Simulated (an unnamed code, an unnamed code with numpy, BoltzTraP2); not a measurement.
# BaCaTe2 (invented, alpha-NaFeO2 type): deformation potentials from strained cells, part 2 of 2

Aim: how do the band edges of BaCaTe2 (invented, alpha-NaFeO2 type) move and split under small strains? The cell was relaxed beforehand at this level; its volume lies 6.6 % under that of the starting entry.

unnamed code; DFT PBEsol, scalar-relativistic, plane waves, PAW.

So far. Step 5 (Strained cell: uniform, -0.5 %): The pressure is 0.56 GPa.

**8. Strained cell: along z, +0.5 %**

A stretch along z gives the potentials and stresses for that axis.

The cell differs from the one that the last finished run ended in (a 8.110 → 8.149 Å, b 8.110 → 8.149 Å, c 8.113 → 8.149 Å).

File input.yaml:

```yaml
crystal:
  lattice:
    - [2.3379872099, 1.3498373818, 7.6888363506]
    - [-2.3379872099, 1.3498373818, 7.6888363506]
    - [0.0, -2.6996752532, 7.6888362638]
  atoms:
    - { symbol: Ca, position: [1.0, 0.0, 0.0] }
    - { symbol: Ba, position: [0.5, 0.5, 0.5] }
    - { symbol: Te, position: [0.2584888516, 0.2584888516, 0.2584888516] }
    - { symbol: Te, position: [0.7415111484, 0.7415111484, 0.7415111484] }
kpoints:
  mp_grid: { grid: [6, 6, 6] }
hamiltonian:
  xc: pbesol
scf:
  occupations: { method: gaussian, width: 0.01 }
  n_extra_bands: 7
output:
  forces: true
  stress: true
  eigenvalues: true
  eigenstates:
    kpoints: [[0.0, 0.5, 0.5], [0.5, 0.0, 0.5], [0.5, 0.5, 0.0], [0.0, 0.0, 0.0]]
  write_potential: true
  volumetric_format: npy
relax:
  adjacent_minimum: "off"
  f_tol: 0.002
  max_steps: 30
```

Started as:

```sh
$ dft run input.yaml --threads 2 --pin off --max-ram 5120MiB --backend cpu --events-out ev --progress --plain --runs-dir out
```

Numbers of over 12 decimals in the logs are rounded to 6 here.

Output:

```text
[...]
Crystal: 4 atoms, lattice volume = 145.591 Å³
Basis set: ecut = 420 eV, 2839 PW (Γ), FFT grids on a1−a2, a2, −a2+a3, exchange–correlation on 64×120×64 points (8 copies of the dense FFT grid, shifted against one another)
Bands: 33, of which v1, the nominal top of the filled ones, is band 26 counted from 1 (25 counted from 0)
Symmetry: 12 space group operations
[...]
--- Relaxed structure (3 steps of the walk, 3 accepted, 0 SCFs on fresh bases) ---
  F+E_penalty+E_count = -21466.18877504 eV   max|allowed force component| = 2.162e-5 eV/Å
  atoms:
    - { symbol: Ca, position: [1.0, 5.551115123125783e-17, 0.0] }
    - { symbol: Ba, position: [0.500000, 0.500000, 0.500000] }
    - { symbol: Te, position: [0.258454, 0.258454, 0.258454] }
    - { symbol: Te, position: [0.741546, 0.741546, 0.741546] }
[key lines of the parts left out:]
SCF converged after 3 iterations
Free energy (F): -21466.188775 eV
Fermi energy:    7.653025 eV
P = ⅓ Tr σ = -0.1774 GPa (-1.774 kbar)
```

Elapsed: 14 s, on 2 threads of Arm Neoverse V2, shared host; peak memory 0.49 GiB.

From the run's Fermi level; bands 1 to 26 are filled. Levels at the listed points:

```csv
k1,k2,k3,band 24 (eV),band 25 (eV),band 26 (eV),band 27 (eV),band 28 (eV),band 29 (eV)
0,0.5,0.5,-1.846,-1.499,-1.38,0.6554,3.061,3.21
0.5,0,0.5,-1.846,-1.499,-1.38,0.6554,3.061,3.21
0.5,0.5,0,-1.846,-1.499,-1.38,0.6554,3.061,3.21
0,0,0,-0.7234,-0.7234,-0.6553,2.013,2.226,2.226
```

**9. Strained cell: along z, -0.5 %**

The same strain reversed: the difference of the two runs gives the linear term.

The cell differs from the one that the last finished run ended in (a 8.149 → 8.077 Å, b 8.149 → 8.077 Å, c 8.149 → 8.077 Å, α 33.3 → 33.7°, β 33.3 → 33.7°, γ 33.3 → 33.7°).

Edit input.yaml of step 8 so:

```diff
@@ -2,5 +2,5 @@
   lattice:
-    - [2.3379872099, 1.3498373818, 7.6888363506]
-    - [-2.3379872099, 1.3498373818, 7.6888363506]
-    - [0.0, -2.6996752532, 7.6888362638]
+    - [2.3379872099, 1.3498373818, 7.6123305163]
+    - [-2.3379872099, 1.3498373818, 7.6123305163]
+    - [0.0, -2.6996752532, 7.6123304303]
   atoms:
```

Output:

```text
[...]
Crystal: 4 atoms, lattice volume = 144.143 Å³
Basis set: ecut = 420 eV, 2815 PW (Γ), FFT grids on a1−a2, a2, −a2+a3, exchange–correlation on 64×108×64 points (8 copies of the dense FFT grid, shifted against one another)
Bands: 33, of which v1, the nominal top of the filled ones, is band 26 counted from 1 (25 counted from 0)
Symmetry: 12 space group operations
[...]
--- Relaxed structure (3 steps of the walk, 3 accepted, 0 SCFs on fresh bases) ---
  F+E_penalty+E_count = -21466.18876597 eV   max|allowed force component| = 2.938e-6 eV/Å
  atoms:
    - { symbol: Ca, position: [1.0, 0.0, 5.551115123125783e-17] }
    - { symbol: Ba, position: [0.500000, 0.500000, 0.5] }
    - { symbol: Te, position: [0.258532, 0.258532, 0.258532] }
    - { symbol: Te, position: [0.741468, 0.741468, 0.741468] }
[key lines of the parts left out:]
SCF converged after 3 iterations
Free energy (F): -21466.188766 eV
Fermi energy:    7.770417 eV
P = ⅓ Tr σ = 0.1879 GPa (1.879 kbar)
```

The job ended after 13 s (2 threads; peak memory 0.48 GiB).

From the run's Fermi level; bands 1 to 26 are filled. Levels at the listed points:

```csv
k1,k2,k3,band 24 (eV),band 25 (eV),band 26 (eV),band 27 (eV),band 28 (eV),band 29 (eV)
0,0.5,0.5,-1.88,-1.533,-1.368,0.6293,3.075,3.222
0.5,0,0.5,-1.88,-1.533,-1.368,0.6293,3.075,3.222
0.5,0.5,0,-1.88,-1.533,-1.368,0.6293,3.075,3.222
0,0,0,-0.7439,-0.7439,-0.6292,2.087,2.194,2.194
```

**10. Deformation potentials**

Levels of different cells share no zero. Differences between bands need none; single edges are taken against a deep semicore band.

This step: DFT PBEsol, scalar-relativistic, plane waves, PAW (unnamed code with numpy post-processing).

This step gave:

* modulus for uniform scaling (Voigt): 36 GPa
* conduction volume potential: 5.875 eV, from the deepest semicore band
* valence volume potential: 3.091 eV, from the deepest semicore band
* longitudinal constants: 60.6, 60.6, 56.2 GPa, along x, y and z of the run's Cartesian frame, ions relaxed
* effective acoustic potentials: 5.72, 3.49 eV, electrons and holes, as the scattering model takes them: the volume part, with a shear part where a uniaxial potential or b and d were obtained; below cubic symmetry the r.m.s. over the strain directions that were run, each counted once
* bulk modulus: 36 GPa
* volume deformation potential of the gap: 2.784 eV, dE_gap/dlnV
* pressure coefficient of the gap: -75.4 meV/GPa

Central differences at +-0.005; hydro per unit volume strain; mean over a degenerate set; potential at the nuclei: smooth potential under a Gaussian of 0.2 Å, mean over atoms; neither reference gives absolute potentials. Deformation, by row:

```csv
strain,band,point,kx (Å⁻¹),ky (Å⁻¹),kz (Å⁻¹),"dE/d(strain), from the electrostatic potential at the nuclei (eV)",the same from the deepest semicore band (eV),lowest branch less the mean (eV),highest branch less the mean (eV)
hydro,conduction,F,0.672,0.388,-0.274,-,5.875,-,-
hydro,valence,Γ,0,0,0,-,3.091,-,-
xx,conduction,F,0.672,0.388,-0.274,-,6.54,-,-
xx,conduction,F,0,-0.776,-0.274,-,6.521,-,-
xx,valence,Γ,0,0,0,-,4.92,-,-
zz,conduction,F,0.672,0.388,-0.274,-,4.774,-,-
zz,valence,Γ,0,0,0,-,-0.446,-,-
```

One per cent more volume, by uniform scaling, moves the gap of 1.29 eV by +28 meV.

**11. Results**

| Property | Result |
| --- | --- |
| modulus for uniform scaling (Voigt) | 36 GPa |
| conduction volume potential | 5.875 eV, from the deepest semicore band |
| valence volume potential | 3.091 eV, from the deepest semicore band |
| longitudinal constants | 60.6, 60.6, 56.2 GPa, along x, y and z of the run's Cartesian frame, ions relaxed |
| effective acoustic potentials | 5.72, 3.49 eV, electrons and holes, as the scattering model takes them: the volume part, with a shear part where a uniaxial potential or b and d were obtained; below cubic symmetry the r.m.s. over the strain directions that were run, each counted once |
| bulk modulus | 36 GPa |
| volume deformation potential of the gap | 2.784 eV, dE_gap/dlnV |
| pressure coefficient of the gap | -75.4 meV/GPa |

The gap changes by 2.78 eV per unit of uniform volume strain, and by -75 meV per GPa of hydrostatic pressure. Uniform shrinking of the cell narrows the gap. Differences between bands need no reference. Shifts of a single edge depend on the reference, and the one used here is not absolute. Spin–orbit coupling is left out, which can shift and split bands of the heavier elements. The structure was built on a prototype and is not known to exist; its stability against other structures was not tested.

[Launcher and loader lines and one remark on files are left out of these logs.]

[Logs are printed without paths, hosts, clocks, repeated set-up lines and the standing remarks that a program may print on its own settings, such as how far it seeks lower states.]

[Hosts, paths, dates, database ids (printed as entryN), source tags and the programs' standing remarks are cut or masked in the printed files.]
